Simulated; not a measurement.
# BaLiCl3 (built on the sites of a database entry of BaLiF3), mode at q = (-0.5, -0.5, -0.5) of 81.9i cm⁻¹, pattern of space group no. 74: energy from the parent against largest atomic shift, fitted and tested on a withheld row

System: BaLiCl3 (built on the sites of a database entry of BaLiF3), mode at q = (-0.5, -0.5, -0.5) of 81.9i cm⁻¹, pattern of space group no. 74, 2 Ba, 2 Li and 6 Cl in the cell. Cell as run: a = 6.777, b = 6.777, c = 6.777 Å, angles 90.0, 60.0, 60.0°, 10 atoms. From the study “What BaLiCl3 (built on the sites of a database entry of BaLiF3) distorts into”.

Method: DFT PBEsol, scalar-relativistic, plane waves, PAW. Settings shared by all rows: cutoff 420 eV, 4×4×4 k-mesh. Of the 4 patterns followed to their end from this parent, this one reaches the lowest energy. Another end point lies within 1 meV/atom; how such a difference moves with mesh and cutoff was not tested. Each path keeps the symmetry of its pattern, so a lower phase may lie along a pattern not tried. Spin-orbit coupling is left out, which can matter for the heavy elements here. The starting cell was built on a prototype and not taken from a measurement, so the phase need not exist.

Results; the value marked ? is withheld:

```csv
largest atomic shift (Å),energy from the parent (meV/atom)
0,0.00
0.04,-0.28
0.08,-1.10
0.14,-3.24
0.22,-7.34
0.32,-12.95
0.45,?
0.6,-4.80
```

Q: Fit the rows given and predict the energy from the parent at largest atomic shift = 0.45 Å.

**Law.** Measured from the parent, where it is zero, the energy is expanded in even powers of the amplitude, as for a mode whose two signs are alike. In symbols, E = c2 u² + c4 u⁴ + c6 u⁶, with energy from the parent in meV/atom.

**Fit.** Least squares on 6 rows gives c2 = -174.686, c4 = 479.949 and c6 = -88.1901.

```csv
largest atomic shift (Å),computed,fit,computed − fit
0.04,-0.28,-0.278,-0.002
0.08,-1.10,-1.098,-0.002
0.14,-3.24,-3.240,0.000
0.22,-7.34,-7.340,0.000
0.32,-12.95,-12.950,0.000
0.6,-4.80,-4.800,0.000
```

The quadratic term is negative, so the parent is unstable along this mode; the fit's minimum lies at u = 0.438 Å, 16.5 meV/atom down.

**Prediction.** At largest atomic shift = 0.45 Å the law predicts -16.425 meV/atom. The computed value is -16.48 meV/atom, 0.055 below the prediction (0.3 % of it). The row lies between fitted rows, so this is an interpolation.

Measured cost of this study's runs, whether or not they are used above (PBEsol, BaLiCl3, cutoff 420 eV), all on 4 threads of Arm Neoverse V2, shared host:

| run | atoms | k-mesh | q-mesh | runs | wall time |
| --- | --- | --- | --- | --- | --- |
| SCF | 5 | 4×4×4 | – | 3 | 0.49 to 0.84 s each |
| cell relaxation | 5 | 6×6×6 | – | 1 | 4.3 s |
| cell relaxation | 5 | 4×4×4 | – | 2 | 1.7 to 1.9 s each |
| DFPT phonons and Raman tensors | 5 | 4×4×4 | – | 1 | 71 s |
| DFPT phonons | 5 | 4×4×4 | 2×2×2 | 1 | 42 s |
| SCF | 10 | 4×4×4 | – | 24 | 1.4 to 2.7 s each |
| cell relaxation | 10 | 4×4×4 | – | 2 | 13 s each |

[Logs are printed without paths, hosts, clocks, repeated set-up lines and the standing remarks that a program may print on its own settings, such as how far it seeks lower states.]

[Hosts, paths, dates, database ids (printed as entryN), source tags and the programs' standing remarks are cut or masked in the printed files.]
